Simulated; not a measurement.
# Simulated STM of Cl-GeGe-Cl chair, 3 layers, AA, part 2 of 3

Wanted: filled- and empty-state images of Cl-GeGe-Cl chair, 3 layers, AA.

Plane-wave DFT, r2SCAN-D4, built-in PAW (the session's first sound run).

So far. Step 2 (Relaxing the slab): The lattice constant a goes from 3.960 to 4.091 Å.

## Step 3: Images and spectra

This step: plane-wave DFT, r2SCAN-D4, built-in PAW; Tersoff-Hamann images.

In the Tersoff-Hamann model the current follows the density of the states between the Fermi level and the bias, at the tip's place. That density is a faint tail, so the mesh is dense, empty bands are added and converged tightly, and narrow windows give the spectrum.

The cell differs from the one that the last finished run ended in (c 74.820 → 37.649 Å).

The input, input.yaml:

```yaml
crystal:
  lattice:
    - [4.0912617012, 0.0, 0.0]
    - [-2.0456308506, 3.5431365667, 0.0]
    - [0.0, 0.0, 37.6485712741]
  atoms:
    - { symbol: Cl, position: [0.6666666667, 0.3333333333, 0.2257721797] }
    - { symbol: Ge, position: [0.6666666667, 0.3333333333, 0.2831296069] }
    - { symbol: Ge, position: [0.3333333333, 0.6666666667, 0.3014926074] }
    - { symbol: Cl, position: [0.3333333333, 0.6666666667, 0.3588619956] }
    - { symbol: Cl, position: [0.6666666667, 0.3333333333, 0.4334577943] }
    - { symbol: Ge, position: [0.6666666667, 0.3333333333, 0.490827362] }
    - { symbol: Ge, position: [0.3333333333, 0.6666666667, 0.509172638] }
    - { symbol: Cl, position: [0.3333333333, 0.6666666667, 0.5665422057] }
    - { symbol: Cl, position: [0.6666666667, 0.3333333333, 0.6411380044] }
    - { symbol: Ge, position: [0.6666666667, 0.3333333333, 0.6985073926] }
    - { symbol: Ge, position: [0.3333333333, 0.6666666667, 0.7168703931] }
    - { symbol: Cl, position: [0.3333333333, 0.6666666667, 0.7742278203] }
kpoints:
  mp_grid: { grid: [18, 18, 1] }
hamiltonian:
  xc: r2scan
  dispersion: d4
scf:
  occupations: { method: fermi_dirac, width: 0.05 }
  convergence: { dr2_threshold: 1.0e-09 }
  n_extra_bands: 20
efield:
  axis: 3
  dipole_correction: true
  ramp_position: 0.97
  ramp_width: 0.06
output:
  band_densities:
    - { e_range: [-1.0, 0] }
    - { e_range: [-1.5, 0] }
    - { e_range: [-2.5, 0] }
    - { e_range: [0, 1.0] }
    - { e_range: [0, 1.5] }
    - { e_range: [0, 2.5] }
    - { e_range: [-3.0, -2.8] }
    - { e_range: [-2.8, -2.6] }
    - { e_range: [-2.6, -2.4] }
    - { e_range: [-2.4, -2.2] }
    - { e_range: [-2.2, -2.0] }
    - { e_range: [-2.0, -1.8] }
    - { e_range: [-1.8, -1.6] }
    - { e_range: [-1.6, -1.4] }
    - { e_range: [-1.4, -1.2] }
    - { e_range: [-1.2, -1.0] }
    - { e_range: [-1.0, -0.8] }
    - { e_range: [-0.8, -0.6] }
    - { e_range: [-0.6, -0.4] }
    - { e_range: [-0.4, -0.2] }
    - { e_range: [-0.2, 0.0] }
    - { e_range: [0.0, 0.2] }
    - { e_range: [0.2, 0.4] }
    - { e_range: [0.4, 0.6] }
    - { e_range: [0.6, 0.8] }
    - { e_range: [0.8, 1.0] }
    - { e_range: [1.0, 1.2] }
    - { e_range: [1.2, 1.4] }
    - { e_range: [1.4, 1.6] }
    - { e_range: [1.6, 1.8] }
    - { e_range: [1.8, 2.0] }
    - { e_range: [2.0, 2.2] }
    - { e_range: [2.2, 2.4] }
    - { e_range: [2.4, 2.6] }
    - { e_range: [2.6, 2.8] }
    - { e_range: [2.8, 3.0] }
  band_residual_tolerance: 0.0001
  dos: { projected: true, e_range: [-5, 4] }
  write_potential: true
  write_density: true
  volumetric_format: npy
```

Started as:

```sh
$ dft run input.yaml --threads 4 --pin off --max-ram 12288MiB --backend cpu --events-out ev --progress --plain --runs-dir out
```

Numbers of over 12 decimals in the logs are rounded to 6 here.

Log:

```text
[...]
Crystal: 12 atoms, lattice volume = 545.750 Å³
Basis set: ecut = 500 eV, 13895 PW (Γ), exchange–correlation on 120×120×1152 points (64 copies of the dense FFT grid, shifted against one another)
Bands: 83, of which v1, the nominal top of the filled ones, is band 63 counted from 1 (62 counted from 0)
Symmetry: 6 space group operations
k-points: 37 of 324 (time reversal used)
[...]
SCF iter   1: F=—  HF=-32327.045966 eV  |F-HF|=—  |Δ(HF+E_count)|=         —  Δρ=4.99e-3  dr2=8.71e-2  dr2_τ=7.63e-2  ethr=1.77e-3  p=0.000 e·Å  D=1.30e-13 V/Å  ΔV_dip=-0.00 eV  dr2_dipole=7.20e-11  V_vac-E_F(+/−)=6.27/6.27 eV  ⟨swp⟩=6.7  Hψ=13165  notcnv=0  defer=86
efield: sawtooth ramp at fractional position 0.9700 (set: `efield.ramp_position`, or a place that a band, a saddle search or an elastic batch's reference lends), width 0.0600; the density the first Hamiltonian is built on has a dipole p = 0.000 e·Å; the dipole correction subtracts the counter field D = 1.30e-13 V/Å, which shifts the + side's vacuum level by -0.00 eV against the − side's; the planar-averaged density in the ramp window peaks in size at 1.5e-6 e/Å³
[...]
SCF iter   2: F=—  HF=-32327.108850 eV  |F-HF|=—  |Δ(HF+E_count)|=   6.29e-2  Δρ=2.02e-3  dr2=1.64e-2  dr2_τ=8.87e-4  ethr=6.91e-5  p=0.000 e·Å  D=1.68e-6 V/Å  ΔV_dip=-0.00 eV  dr2_dipole=5.57e-11  V_vac-E_F(+/−)=6.00/6.00 eV  ⟨swp⟩=2.5  Hψ=6269  notcnv=0  defer=443
[...]
SCF iter  13: F=-32327.110295 eV  HF=-32327.110295 eV  |F-HF|=4.37e-11  |Δ(HF+E_count)|=  2.87e-10  Δρ=3.13e-8  dr2=1.98e-11  dr2_τ=3.00e-13  ethr=1.00e-12  p=-0.000 e·Å  D=-2.96e-7 V/Å  ΔV_dip=0.00 eV  dr2_dipole=3.86e-12  V_vac-E_F(+/−)=5.97/5.97 eV  ⟨swp⟩=7.0  Hψ=8286  notcnv=0
SCF 1 converged in 13 iterations: F = -32327.110295 eV  dr2 = 1.98e-11
[...]
SCF converged after 13 iterations
[...]
Free energy (F): -32327.110295 eV
[...]
Internal energy: -32327.110250 eV  (E = F + TS)
E sigma→0 (E₀):  -32327.110273 eV
Entropy (-TS):   -0.000046 eV (-0.004 meV/atom)
Fermi energy:    -0.065740 eV
Dipole field:    D = 0.000001 V/Å  (p = 0.000004 e·Å, saw-weighted, corrected)
Work function:   Φ+ = 5.9732 eV   Φ− = 5.9732 eV
Levels:          The Fermi level and band energies are counted from a zero that moves with the ramp; work functions are not
[...]
--- Band table (eV; the first three rows and the last of 37) ---
  k-point 0: bands = [... 59 lower, -0.4301, -0.4301, -0.4103, -0.4103, 0.2189, 0.2238, 0.2244, 1.7545, ... 16 higher]
  k-point 1: bands = [... 59 lower, -0.9015, -0.5109, -0.4837, -0.4624, 0.7167, 0.7298, 0.7376, 1.8024, ... 16 higher]
  k-point 2: bands = [... 59 lower, -1.4885, -0.6544, -0.6226, -0.5970, 1.3505, 1.3616, 1.3625, 1.9375, ... 16 higher]
  k-point 36: bands = [... 59 lower, -2.9073, -2.4555, -2.3184, -2.2028, 3.6416, 3.6416, 3.7817, 3.7817, ... 16 higher]
--- Band densities, each state counted as filled ---
  window                                       electrons  max residual (eV)  cut levels
  e_range: [-1, 0]                              1.259259             1.1e-6           0
  e_range: [-1.5, 0]                            3.537037             1.3e-6           0
  e_range: [-2.5, 0]                            7.648148             1.6e-6           0
  e_range: [0, 1]                               0.129630             3.4e-6           0
  e_range: [0, 1.5]                             0.629630             6.7e-6           0
  e_range: [0, 2.5]                             4.685185             1.2e-5           0
  e_range: [-3, -2.8]                           5.845679             2.2e-6           0
  e_range: [-2.8, -2.6]                         2.222222             2.1e-6           0
  e_range: [-2.6, -2.4]                         0.703704             1.3e-6           0
  e_range: [-2.4, -2.2]                         0.580247             1.6e-6           0
  e_range: [-2.2, -2]                           0.864198             2.5e-7           0
  e_range: [-2, -1.8]                           0.777778             3.1e-7           0
  e_range: [-1.8, -1.6]                         1.111111             1.2e-6           0
  e_range: [-1.6, -1.4]                         1.129630             1.3e-6           0
  e_range: [-1.4, -1.2]                         1.037037             1.3e-6           0
  e_range: [-1.2, -1]                           0.592593             6.7e-7           0
  e_range: [-1, -0.8]                           0.555556             7.5e-7           0
  e_range: [-0.8, -0.6]                         0.333333             8.6e-7           0
  e_range: [-0.6, -0.4]                         0.296296             9.4e-7           0
  e_range: [-0.4, -0.2]                         0.074074             1.1e-6           0
  e_range: [-0.2, 0]                            0.000000                  -           0
  e_range: [0, 0.2]                             0.000000                  -           0
  e_range: [0.2, 0.4]                           0.018519             8.2e-7           0
  e_range: [0.4, 0.6]                           0.000000                  -           0
  e_range: [0.6, 0.8]                           0.074074             3.4e-6           0
  e_range: [0.8, 1]                             0.037037             3.1e-6           0
  e_range: [1, 1.2]                             0.000000                  -           0
  e_range: [1.2, 1.4]                           0.240741             6.7e-6           0
  e_range: [1.4, 1.6]                           0.555556             4.8e-6           0
  e_range: [1.6, 1.8]                           0.925926             4.6e-6           0
  e_range: [1.8, 2]                             0.487654             5.8e-6           0
  e_range: [2, 2.2]                             0.783951             1.1e-5           0
  e_range: [2.2, 2.4]                           0.962963             1.2e-5           0
  e_range: [2.4, 2.6]                           1.191358             1.1e-5           0
  e_range: [2.6, 2.8]                           0.814815             1.2e-5           0
  e_range: [2.8, 3]                             1.222222             1.1e-5           0
```

Run time: 2.7 min. Hardware: 4 threads of Arm Neoverse V2, shared host; peak memory 3.5 GiB; 11 min of CPU time.

Numbers from this step:

| Quantity | Value |
| --- | --- |
| dipole along the normal | 3.93e-6 e·Å |
| decay constant at -1 V | 1.492 Å⁻¹ |
| decay constant at -1.5 V | 1.527 Å⁻¹ |
| decay constant at -2.5 V | 1.560 Å⁻¹ |
| decay constant at +1 V | 1.215 Å⁻¹ |
| decay constant at +1.5 V | 1.316 Å⁻¹ |
| decay constant at +2.5 V | 1.025 Å⁻¹ |

Tip height over the top atom over a1 and a2. Constant current at the density 1.833e-05 e/Å^3, sample bias +2.5 V.

Ten even steps from '_' (3.38 Å) to '@' (3.66 Å), each cell a mean:
```
______....::----====++++**********++++++====--::::....______
__....::::--====++++****########******++++==----::....______
....::::--==++++**######%%%%%%######****++==----::....______
..::--====++**####%%%%%%%%%%%%%%%%##****++==--::::..........
::--====++**####%%%%@@@@@@@@@@%%%%##****++==--::::..........
--====++**##%%%%@@@@@@@@@@@@@@%%%%##**++====--::..........::
--==++**##%%%%@@@@@@@@@@@@@@@@%%####**++==--::::........::--
==++**####%%@@@@@@@@@@@@@@@@%%%%##**++==----::........::::--
==++**##%%%%@@@@@@@@@@@@@@%%%%##**++==----::..........::--==
++****##%%%%@@@@@@@@@@%%%%####**++==----::..........::::--==
++****##%%%%%%%%%%%%%%%%####**++==----::....____....::::--==
++++**########%%######****++++==--::....________....::::--==
++++******########****++++==----::....____________..::::--==
==++++++********++++++====--::::....______________..::::--==
========++++++======----::::....________________....::::----
------========------::::::....__________________......::::--
::::--------::::::::::........________________........::::::
::::::::::::................................................
............................................................
__________..........::::::::::::::::::::::::::::..........__
__________......::::::--------======--------::::::......____
________....::::------======++++++========----::::....______
```
Columns: a1 from 0 to 0.967; rows upwards: a2 from 0 to 0.967.

Tip height over the top atom over a1 and a2. Constant current at the density 1.887e-07 e/Å^3, sample bias -1.5 V.

Ten even steps from '0' (3.25 Å) to '9' (3.57 Å), each cell a mean:
```
677788999999999999999998887766
778889999999999999999999887777
788999999999888899999999887777
889999999888788899999999887777
899999998877777899999998877778
899999987666667899999988777778
999998876655677899999887777778
999998766556678899998876666778
899988766667788999887765556778
899988777778889998876554456778
899988888888999887765433456678
899999999999998876543222345678
899999999999988765321112345678
999999999999877643210012345678
999999999988765432100012356778
899999999887654321100123456778
889999888776654322222234556778
888888877766554443334455667778
777777777766665555555566677777
777777777777777766777777777777
666777778888888888888888777777
666777888888888888888888887776
```
Columns: a1 from 0 to 0.967; rows upwards: a2 from 0 to 0.967.

Tip height over the top atom over a1 and a2. Constant current at the density 4.372e-08 e/Å^3, sample bias -1 V.

Ten even steps from '_' (3.26 Å) to '@' (3.58 Å), each cell a mean:
```
====++****##%%%%@@@@@@@@@@@@@@@@@@@@@@@@@@%%%%%%##**++++====
==++**####%%@@@@@@@@@@@@@@@@@@@@@@@@@@@@@@@@%%%%##**++++====
++**##%%%%@@@@@@@@@@@@@@@@@@@@@@@@@@@@@@@@@@%%%%##**++++==++
**##%%@@@@@@@@@@@@@@%%%%%%%%%%@@@@@@@@@@@@@@%%%%##**++++++++
##%%%%@@@@@@@@@@%%%%########%%%%@@@@@@@@@@@@%%##**++++++++**
##%%@@@@@@@@@@%%####******##%%%%@@@@@@@@@@%%####**++++++**##
%%@@@@@@@@@@%%##****++++**##%%%%@@@@@@@@%%%%##**++====++**##
%%@@@@@@@@%%%%##**++++****##%%@@@@@@@@@@%%##**++======++##%%
@@@@@@@@@@%%####******####%%@@@@@@@@%%%%##**++==--==++**##%%
@@@@@@@@@@%%%%########%%%%@@@@@@@@%%%%##**==------==++**##%%
@@@@@@@@@@@@%%%%%%%%%%@@@@@@@@@@%%%%##**==--::::--==++**##%%
@@@@@@@@@@@@@@@@@@@@@@@@@@@@@@%%##**++==::::..::--==++####%%
@@@@@@@@@@@@@@@@@@@@@@@@@@%%%%##**++--::..__..::--==++**##%%
%%@@@@@@@@@@@@@@@@@@@@%%%%##**++==--::..______::--==++**##%%
%%@@@@@@@@@@@@@@@@%%%%####**++==::..________..::--==++**##%%
%%%%%%@@@@@@@@%%%%####**++==--::::..______....::--==++****##
####%%%%%%%%######**++++==----::::::::::::::::----==++++**##
**########******++++======----------------------======++++**
**********++++++++========++++++++++++++++++==========++++++
++++++++++++++++++++++********########********++++++++++++++
========++++++******######%%%%%%%%%%%%########****++++++====
======++++****####%%%%%%%%%%@@@@@@%%%%%%%%%%####****++++====
```
Columns: a1 from 0 to 0.967; rows upwards: a2 from 0 to 0.967.

Tip height over the top atom over a1 and a2. Constant current at the density 8.803e-07 e/Å^3, sample bias -2.5 V.

Ten even steps from '_' (3.35 Å) to '@' (3.55 Å), each cell a mean:
```
@@@@@@@@@@@@@@@@@@%%%%%%%%########%%%%%%@@@@@@@@@@@@@@@@@@@@
@@@@@@@@@@@@@@@@@@%%%%%%########%%%%%%@@@@@@@@@@@@@@@@@@@@@@
@@@@@@@@@@@@@@@@@@%%%%##########%%%%@@@@@@@@@@@@@@@@@@@@@@@@
@@@@@@@@@@@@@@%%%%####********##%%%%@@@@@@@@@@@@@@@@@@@@@@@@
@@@@@@@@@@@@%%%%##******++****####%%@@@@@@@@@@@@@@@@%%%%@@@@
@@@@@@@@@@%%%%##**++++++++++**##%%%%@@@@@@@@@@%%%%%%%%%%%%%%
%%%%%%%%%%####**++++====++++**##%%%%%%%%%%%%%%%%########%%%%
%%%%%%%%####**++++====++++****##%%%%%%%%%%######****######%%
##########****++++++++++****##############****++++++****####
##########**************############****++++========++****##
##################################**++++==--------====++****
####%%%%%%%%%%%%%%%%%%%%######**++++==--::::..::::--==++****
##%%%%%%%%%%%%%%%%%%%%%%####**++==--::....__....::--==++**##
%%%%%%@@@@@@@@@@@@@@%%%%##**++==--::..________..::--==++**##
%%@@@@@@@@@@@@@@@@%%%%##****==--::..__________..--==++**##%%
@@@@@@@@@@@@@@@@@@%%%%##**++==--::..______....::--++****##%%
@@@@@@@@@@@@@@@@%%%%##**++++==--::........::--==++++**##%%%%
@@@@@@@@@@@@@@@@%%%%##**++++==----::::::----==++****##%%%%@@
@@@@@@@@@@@@@@%%%%####****++==============++++**####%%%%@@@@
@@@@@@@@@@@@@@%%%%%%####****++++++++++++****####%%%%%%@@@@@@
@@@@@@@@@@@@@@@@%%%%%%####************######%%%%%%@@@@@@@@@@
@@@@@@@@@@@@@@@@@@%%%%%%##############%%%%%%%%@@@@@@@@@@@@@@
```
Columns: a1 from 0 to 0.967; rows upwards: a2 from 0 to 0.967.

Density over a1 and a2. Constant height 3.5 Å over the top atom, sample bias -2.5 V.

Ten even steps from '_' (0.58 × 1e-6 e/Å³) to '@' (1.03 × 1e-6 e/Å³), each cell a mean:
```
@@@@@@@@@@@@@@@@@@%%%%######****######%%%%@@@@@@@@@@@@@@@@@@
@@@@@@@@@@@@@@@@@@%%%%####****######%%%%@@@@@@@@@@@@@@@@@@@@
@@@@@@@@@@@@@@@@%%%%##**********##%%%%@@@@@@@@@@@@@@@@@@@@@@
@@@@@@@@@@@@@@%%####**++++++****##%%%%@@@@@@@@@@@@@@%%%%%%@@
@@@@@@@@@@@@%%##**++++====++++**##%%%%@@@@@@@@@@%%%%%%%%%%%%
%%@@@@@@%%%%##**++==========++**##%%%%@@@@%%%%%%%%######%%%%
%%%%%%%%####**++==------====++**####%%%%%%%%######****######
##########**++====------==++****############******++******##
######****++++==========++++****####******++++======++++****
************++++++++++++************++++====--------====++**
**********************************++==----::::::::----==++++
**########################****++====--::..........::--==++++
**####%%%%%%%%%%%%%%%%####**++==--::....______....::--==++**
##%%%%%%@@@@@@@@%%%%%%##**++==--::....__________..::--==++**
%%%%@@@@@@@@@@@@@@%%####**==--::....__________..::--==++**##
%%@@@@@@@@@@@@@@%%%%##**++==--::..__________..::::--++**####
@@@@@@@@@@@@@@@@%%##**++====--::....____....::----==++**##%%
@@@@@@@@@@@@@@%%%%##**++====--::::::..::::::--==++****##%%%%
@@@@@@@@@@@@%%%%####**++++==--------------====++****##%%%%@@
@@@@@@@@@@%%%%%%####****++++============++++****####%%%%%%@@
@@@@@@@@@@@@%%%%%%####******++++++++++****####%%%%%%%%@@@@@@
@@@@@@@@@@@@@@%%%%%%######************####%%%%%%@@@@@@@@@@@@
```
Columns: a1 from 0 to 0.967; rows upwards: a2 from 0 to 0.967.

[end of part 2 of 3]

[Logs are printed without paths, hosts, clocks, repeated set-up lines and the standing remarks that a program may print on its own settings, such as how far it seeks lower states.]

[Hosts, paths, dates, database ids (printed as entryN), source tags and the programs' standing remarks are cut or masked in the printed files.]
